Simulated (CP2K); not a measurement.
# Core excitations of acetonitrile, part 2 of 3

Where do the core excitations of acetonitrile lie (C K and N K edges), and which settings decide that?

CP2K 2026.2; core excitations of acetonitrile by linear-response TDDFT with core-valence separation.

So far. Step 2 (Geometry): The optimisation converged. Bond lengths (Å): C1–C2 1.456, C2–N3 1.164, C–H 1.098. Step 4 (GW2X correction, C K edge): Against PBEh(45%) in aug-cc-pVTZ, the leading lines move by +5.34 eV (C1, to 290.07) and +5.30 eV (C2, to 287.53).

**5. N K edge, PBEh(45%), aug-cc-pVTZ**

Level of this step: core excitations by linear-response TDDFT with core-valence separation, all-electron GAPW, PBEh(45%) (CP2K).

One atom of each bonding pattern is excited: N3 (bonded to C).

Contents of run.inp:

```
&GLOBAL
  PROJECT mol
  RUN_TYPE ENERGY
  PRINT_LEVEL LOW
  PREFERRED_DIAG_LIBRARY SCALAPACK
&END GLOBAL
&FORCE_EVAL
  &DFT
    BASIS_SET_FILE_NAME EMSL_BASIS_SETS
    POTENTIAL_FILE_NAME POTENTIAL
    AUTO_BASIS RI_XAS MEDIUM
    CHARGE 0
    &MGRID
      CUTOFF 300
      REL_CUTOFF 50
      NGRIDS 5
    &END MGRID
    &QS
      METHOD GAPW
    &END QS
    &POISSON
      PERIODIC NONE
      PSOLVER WAVELET
    &END POISSON
    &SCF
      SCF_GUESS RESTART
      EPS_SCF 1.0E-07
      MAX_SCF 60
    &END SCF
    &XC
      &XC_FUNCTIONAL
        &HYB_GGA_XC_PBEH
          _BETA 0.45
        &END HYB_GGA_XC_PBEH
      &END XC_FUNCTIONAL
      &HF
        FRACTION 0.45
        &MEMORY
          MAX_MEMORY 3000
        &END MEMORY
      &END HF
    &END XC
    &XAS_TDP
      &DONOR_STATES
        DEFINE_EXCITED BY_INDEX
        ATOM_LIST 3
        STATE_TYPES 1s
        N_SEARCH 3
        LOCALIZE
      &END DONOR_STATES
      TAMM_DANCOFF T
      N_EXCITED 30
      GRID N 150 200
      &KERNEL
        RI_REGION 3
        &XC_FUNCTIONAL
          &HYB_GGA_XC_PBEH
            _BETA 0.45
          &END HYB_GGA_XC_PBEH
        &END XC_FUNCTIONAL
        &EXACT_EXCHANGE
          FRACTION 0.45
        &END EXACT_EXCHANGE
      &END KERNEL
    &END XAS_TDP
    &LOCALIZE
    &END LOCALIZE
  &END DFT
  &SUBSYS
    &CELL
      ABC 12 12 12
      PERIODIC NONE
    &END CELL
    &TOPOLOGY
      &CENTER_COORDINATES
      &END CENTER_COORDINATES
    &END TOPOLOGY
    &COORD
      C    -0.487175    0.008361   -0.035157
      C     0.964343   -0.020286    0.072303
      N     2.125382   -0.037774    0.155097
      H    -0.831904   -0.750669   -0.749575
      H    -0.948159   -0.193892    0.940421
      H    -0.822488    0.994260   -0.383088
    &END COORD
    &KIND C
      BASIS_SET aug-cc-pVTZ
      POTENTIAL ALL
    &END KIND
    &KIND N
      BASIS_SET aug-cc-pVTZ
      POTENTIAL ALL
    &END KIND
    &KIND H
      BASIS_SET aug-cc-pVTZ
      POTENTIAL ALL
    &END KIND
  &END SUBSYS
&END FORCE_EVAL
```

On the command line:

```console
$ OMP_NUM_THREADS=2 cp2k.psmp -i run.inp -o run.out
```

Numbers of over 12 decimals in the logs are rounded to 6 here.

Output:

```text
 [... SCF ...]
 Total energy:                                              -132.645877
 [...]
  # Start of calculations for donor state of type 1s for atom   3 of kind N
    The following localized MO(s) have been associated with the donor state(s)
    based on the overlap with the components of a minimal STO basis:
                                             Spin   MO index     overlap(sum)
                                                1          1          1.00676
    The next best overlap for spin 1 is 0.00000 for MO with index    1
    Mulliken population analysis retricted to the associated MO(s) yields:
                                                  Spin  MO index     charge
                                                     1         1      1.008
    Calculations done:
    First singlet XAS excitation energy (eV):                395.296850
  !===========================================================================!
  !     End of TDDFPT driven X-rays absorption spectroscopy calculations      !
  !===========================================================================!
 ENERGY| Total FORCE_EVAL ( QS ) energy [hartree]           -132.645877
```

It took 20 s on 2 threads of Arm Neoverse V2, shared host; peak memory 2.3 GiB; 34 s of CPU time.

207 basis functions. The leading line of an atom is its first one with 35 % of the strongest within 2.5 eV of its lowest line over the strength cut. The first lines with a strength over 0.0015, states within 0.01 eV together:

```csv
atom,energy (eV),states,"strength, one atom"
N3 (bonded to C),395.30,2,0.1133
,399.56,3,0.0029
,400.73,2,0.0017
,400.85,1,0.0043
,402.00,1,0.0037
,402.77,2,0.0091
,402.87,1,0.0028
```

On this uncorrected scale the thresholds (GW2X ionisation energy less its shift, from the run below) lie at N3 400.3 eV; lines above them are discretised continuum.

Broadened with Gaussians of full width 0.5 eV, alike atoms added (oscillator strength per eV; rows of zeros left out):

```csv
E (eV),sum
394.75,0.008
395.00,0.079
395.25,0.207
395.50,0.136
395.75,0.022
396.00,0.001
398.25,0.001
398.50,0.001
399.25,0.002
399.50,0.005
399.75,0.004
400.00,0.001
400.25,0.001
400.50,0.005
400.75,0.011
401.00,0.008
401.25,0.002
401.50,0.001
401.75,0.004
402.00,0.008
402.25,0.006
402.50,0.010
402.75,0.024
403.00,0.022
403.25,0.009
403.50,0.001
404.50,0.002
404.75,0.015
405.00,0.024
405.25,0.011
405.50,0.002
405.75,0.002
406.00,0.001
406.25,0.001
406.75,0.001
407.00,0.006
```

**6. GW2X correction, N K edge**

Changed: GW2X switched on. The orbitals of the earlier run with this functional and basis are copied in, so most of the SCF is skipped.

run.inp, as its differences from that of step 5:

```diff
@@ -64,2 +64,4 @@
       &END KERNEL
+      &GW2X
+      &END GW2X
     &END XAS_TDP
```

Output:

```text
 [... SCF ...]
 Total energy:                                              -132.645877
 [...]
  # Start of calculations for donor state of type 1s for atom   3 of kind N
    The following localized MO(s) have been associated with the donor state(s)
    based on the overlap with the components of a minimal STO basis:
                                             Spin   MO index     overlap(sum)
                                                1          1          1.00676
[...]
4                        0.000093
      Final GW2X shift for this donor MO (eV):   3.778007
    Calculations done:
    First singlet XAS excitation energy (eV):                399.074857
    Ionization potentials for XPS (GW2X):                    404.053131
  !===========================================================================!
  !     End of TDDFPT driven X-rays absorption spectroscopy calculations      !
  !===========================================================================!
 ENERGY| Total FORCE_EVAL ( QS ) energy [hartree]           -131.964975
```

Wall time 22 s (2 threads); peak memory 2.5 GiB.

The closing ENERGY line (-131.965 Ha) differs from the SCF total energy (-132.646 Ha); it is printed after the GW2X step and isn't used here.

Against PBEh(45%) in aug-cc-pVTZ, the leading line moves by +3.77 eV, to 399.07 eV.

```csv
atom,GW2X shift (eV),core ionisation energy (eV),leading line (eV),term value (eV)
N3,3.78,404.05,399.07,4.98
```

**7. Another functional, C K edge**

Changed: functional from PBEh(45%) to PBE0.

Contents of run.inp:

```
&GLOBAL
  PROJECT mol
  RUN_TYPE ENERGY
  PRINT_LEVEL LOW
  PREFERRED_DIAG_LIBRARY SCALAPACK
&END GLOBAL
&FORCE_EVAL
  &DFT
    BASIS_SET_FILE_NAME EMSL_BASIS_SETS
    POTENTIAL_FILE_NAME POTENTIAL
    AUTO_BASIS RI_XAS MEDIUM
    CHARGE 0
    &MGRID
      CUTOFF 300
      REL_CUTOFF 50
      NGRIDS 5
    &END MGRID
    &QS
      METHOD GAPW
    &END QS
    &POISSON
      PERIODIC NONE
      PSOLVER WAVELET
    &END POISSON
    &SCF
      SCF_GUESS ATOMIC
      EPS_SCF 1.0E-07
      MAX_SCF 60
    &END SCF
    &XC
      &XC_FUNCTIONAL
        &HYB_GGA_XC_PBEH
        &END HYB_GGA_XC_PBEH
      &END XC_FUNCTIONAL
      &HF
        FRACTION 0.25
        &MEMORY
          MAX_MEMORY 3000
        &END MEMORY
      &END HF
    &END XC
    &XAS_TDP
      &DONOR_STATES
        DEFINE_EXCITED BY_INDEX
        ATOM_LIST 1 2
        STATE_TYPES 1s 1s
        N_SEARCH 3
        LOCALIZE
      &END DONOR_STATES
      TAMM_DANCOFF T
      N_EXCITED 30
      GRID C 150 200
      &KERNEL
        RI_REGION 3
        &XC_FUNCTIONAL
          &HYB_GGA_XC_PBEH
          &END HYB_GGA_XC_PBEH
        &END XC_FUNCTIONAL
        &EXACT_EXCHANGE
          FRACTION 0.25
        &END EXACT_EXCHANGE
      &END KERNEL
    &END XAS_TDP
    &LOCALIZE
    &END LOCALIZE
  &END DFT
  &SUBSYS
    &CELL
      ABC 12 12 12
      PERIODIC NONE
    &END CELL
    &TOPOLOGY
      &CENTER_COORDINATES
      &END CENTER_COORDINATES
    &END TOPOLOGY
    &COORD
      C    -0.487175    0.008361   -0.035157
      C     0.964343   -0.020286    0.072303
      N     2.125382   -0.037774    0.155097
      H    -0.831904   -0.750669   -0.749575
      H    -0.948159   -0.193892    0.940421
      H    -0.822488    0.994260   -0.383088
    &END COORD
    &KIND C
      BASIS_SET aug-cc-pVTZ
      POTENTIAL ALL
    &END KIND
    &KIND N
      BASIS_SET aug-cc-pVTZ
      POTENTIAL ALL
    &END KIND
    &KIND H
      BASIS_SET aug-cc-pVTZ
      POTENTIAL ALL
    &END KIND
  &END SUBSYS
&END FORCE_EVAL
```

Output:

```text
 [... SCF ...]
 Total energy:                                              -132.638713
 [...]
  # Start of calculations for donor state of type 1s for atom   1 of kind C
    The following localized MO(s) have been associated with the donor state(s)
    based on the overlap with the components of a minimal STO basis:
                                             Spin   MO index     overlap(sum)
                                                1          2          1.00303
[...]
Mulliken population analysis retricted to the associated MO(s) yields:
                                                  Spin  MO index     charge
                                                     1         3      1.014
    Calculations done:
    First singlet XAS excitation energy (eV):                276.988608
  !===========================================================================!
  !     End of TDDFPT driven X-rays absorption spectroscopy calculations      !
  !===========================================================================!
 ENERGY| Total FORCE_EVAL ( QS ) energy [hartree]           -132.638713
```

Wall time 55 s (2 threads); peak memory 2.4 GiB; 98 s of CPU time.

Against PBEh(45%) in aug-cc-pVTZ, the leading lines move by -6.40 eV (C1, to 278.33) and -5.24 eV (C2, to 276.99); the strength of C1's goes from 0.0262 to 0.0087, so the two may not be the same state. The next line of C1 over the strength cut lies 1.02 eV higher, against 1.22.

**8. Another functional, N K edge**

Changed: functional from PBEh(45%) to BHandHLYP.

run.inp, as its differences from that of step 5:

```diff
@@ -25,3 +25,3 @@
     &SCF
-      SCF_GUESS RESTART
+      SCF_GUESS ATOMIC
       EPS_SCF 1.0E-07
@@ -31,8 +31,7 @@
       &XC_FUNCTIONAL
-        &HYB_GGA_XC_PBEH
-          _BETA 0.45
-        &END HYB_GGA_XC_PBEH
+        &HYB_GGA_XC_BHANDHLYP
+        &END HYB_GGA_XC_BHANDHLYP
       &END XC_FUNCTIONAL
       &HF
-        FRACTION 0.45
+        FRACTION 0.5
         &MEMORY
@@ -56,8 +55,7 @@
         &XC_FUNCTIONAL
-          &HYB_GGA_XC_PBEH
-            _BETA 0.45
-          &END HYB_GGA_XC_PBEH
+          &HYB_GGA_XC_BHANDHLYP
+          &END HYB_GGA_XC_BHANDHLYP
         &END XC_FUNCTIONAL
         &EXACT_EXCHANGE
-          FRACTION 0.45
+          FRACTION 0.5
         &END EXACT_EXCHANGE
```

Output:

```text
 [... SCF ...]
 Total energy:                                              -132.719836
 [...]
  # Start of calculations for donor state of type 1s for atom   3 of kind N
    The following localized MO(s) have been associated with the donor state(s)
    based on the overlap with the components of a minimal STO basis:
                                             Spin   MO index     overlap(sum)
                                                1          1          1.00686
    The next best overlap for spin 1 is 0.00000 for MO with index    1
    Mulliken population analysis retricted to the associated MO(s) yields:
                                                  Spin  MO index     charge
                                                     1         1      1.008
    Calculations done:
    First singlet XAS excitation energy (eV):                397.408457
  !===========================================================================!
  !     End of TDDFPT driven X-rays absorption spectroscopy calculations      !
  !===========================================================================!
 ENERGY| Total FORCE_EVAL ( QS ) energy [hartree]           -132.719836
```

Wall time 54 s (2 threads); peak memory 2.3 GiB; 95 s of CPU time.

Against PBEh(45%) in aug-cc-pVTZ, the leading line moves by +2.11 eV, to 397.41 eV; the strength of N3's goes from 0.1133 to 0.1207. The next line of N3 over the strength cut lies 4.47 eV higher, against 4.26.

**9. GW2X on another functional, C K edge**

Changed: functional from PBEh(45%) to PBE0 and GW2X switched on. The orbitals of the earlier run with this functional and basis are copied in, so most of the SCF is skipped.

Contents of run.inp:

```
&GLOBAL
  PROJECT mol
  RUN_TYPE ENERGY
  PRINT_LEVEL LOW
  PREFERRED_DIAG_LIBRARY SCALAPACK
&END GLOBAL
&FORCE_EVAL
  &DFT
    BASIS_SET_FILE_NAME EMSL_BASIS_SETS
    POTENTIAL_FILE_NAME POTENTIAL
    AUTO_BASIS RI_XAS MEDIUM
    CHARGE 0
    &MGRID
      CUTOFF 300
      REL_CUTOFF 50
      NGRIDS 5
    &END MGRID
    &QS
      METHOD GAPW
    &END QS
    &POISSON
      PERIODIC NONE
      PSOLVER WAVELET
    &END POISSON
    &SCF
      SCF_GUESS RESTART
      EPS_SCF 1.0E-07
      MAX_SCF 60
    &END SCF
    &XC
      &XC_FUNCTIONAL
        &HYB_GGA_XC_PBEH
        &END HYB_GGA_XC_PBEH
      &END XC_FUNCTIONAL
      &HF
        FRACTION 0.25
        &MEMORY
          MAX_MEMORY 3000
        &END MEMORY
      &END HF
    &END XC
    &XAS_TDP
      &DONOR_STATES
        DEFINE_EXCITED BY_INDEX
        ATOM_LIST 1 2
        STATE_TYPES 1s 1s
        N_SEARCH 3
        LOCALIZE
      &END DONOR_STATES
      TAMM_DANCOFF T
      N_EXCITED 30
      GRID C 150 200
      &KERNEL
        RI_REGION 3
        &XC_FUNCTIONAL
          &HYB_GGA_XC_PBEH
          &END HYB_GGA_XC_PBEH
        &END XC_FUNCTIONAL
        &EXACT_EXCHANGE
          FRACTION 0.25
        &END EXACT_EXCHANGE
      &END KERNEL
      &GW2X
      &END GW2X
    &END XAS_TDP
    &LOCALIZE
    &END LOCALIZE
  &END DFT
  &SUBSYS
    &CELL
      ABC 12 12 12
      PERIODIC NONE
    &END CELL
    &TOPOLOGY
      &CENTER_COORDINATES
      &END CENTER_COORDINATES
    &END TOPOLOGY
    &COORD
      C    -0.487175    0.008361   -0.035157
      C     0.964343   -0.020286    0.072303
      N     2.125382   -0.037774    0.155097
      H    -0.831904   -0.750669   -0.749575
      H    -0.948159   -0.193892    0.940421
      H    -0.822488    0.994260   -0.383088
    &END COORD
    &KIND C
      BASIS_SET aug-cc-pVTZ
      POTENTIAL ALL
    &END KIND
    &KIND N
      BASIS_SET aug-cc-pVTZ
      POTENTIAL ALL
    &END KIND
    &KIND H
      BASIS_SET aug-cc-pVTZ
      POTENTIAL ALL
    &END KIND
  &END SUBSYS
&END FORCE_EVAL
```

Output:

```text
 [... SCF ...]
 Total energy:                                              -132.638713
 [...]
  # Start of calculations for donor state of type 1s for atom   1 of kind C
    The following localized MO(s) have been associated with the donor state(s)
    based on the overlap with the components of a minimal STO basis:
                                             Spin   MO index     overlap(sum)
                                                1          2          1.00303
[...]
4                        0.000001
      Final GW2X shift for this donor MO (eV):  12.385278
    Calculations done:
    First singlet XAS excitation energy (eV):                289.373887
    Ionization potentials for XPS (GW2X):                    291.936483
  !===========================================================================!
  !     End of TDDFPT driven X-rays absorption spectroscopy calculations      !
  !===========================================================================!
 ENERGY| Total FORCE_EVAL ( QS ) energy [hartree]           -131.957951
```

Elapsed: 29 s, on 2 threads; peak memory 2.6 GiB; 50 s of CPU time.

The closing ENERGY line (-131.958 Ha) differs from the SCF total energy (-132.639 Ha); it is printed after the GW2X step and isn't used here.

Against PBEh(45%) in aug-cc-pVTZ, the leading lines move by +6.05 eV (C1, to 290.78) and +7.14 eV (C2, to 289.37). The next line of C1 over the strength cut lies 1.02 eV higher, against 1.22.

```csv
atom,GW2X shift (eV),core ionisation energy (eV),leading line (eV),term value (eV)
C1,12.45,292.24,290.78,1.46
C2,12.39,291.94,289.37,2.57
```

[end of part 2 of 3]

[Banner, clock and machine lines of the logs are left out without a mark of their own.]

[Logs are printed without paths, hosts, clocks, repeated set-up lines and the standing remarks that a program may print on its own settings, such as how far it seeks lower states.]

[Hosts, paths, dates, database ids (printed as entryN), source tags and the programs' standing remarks are cut or masked in the printed files.]
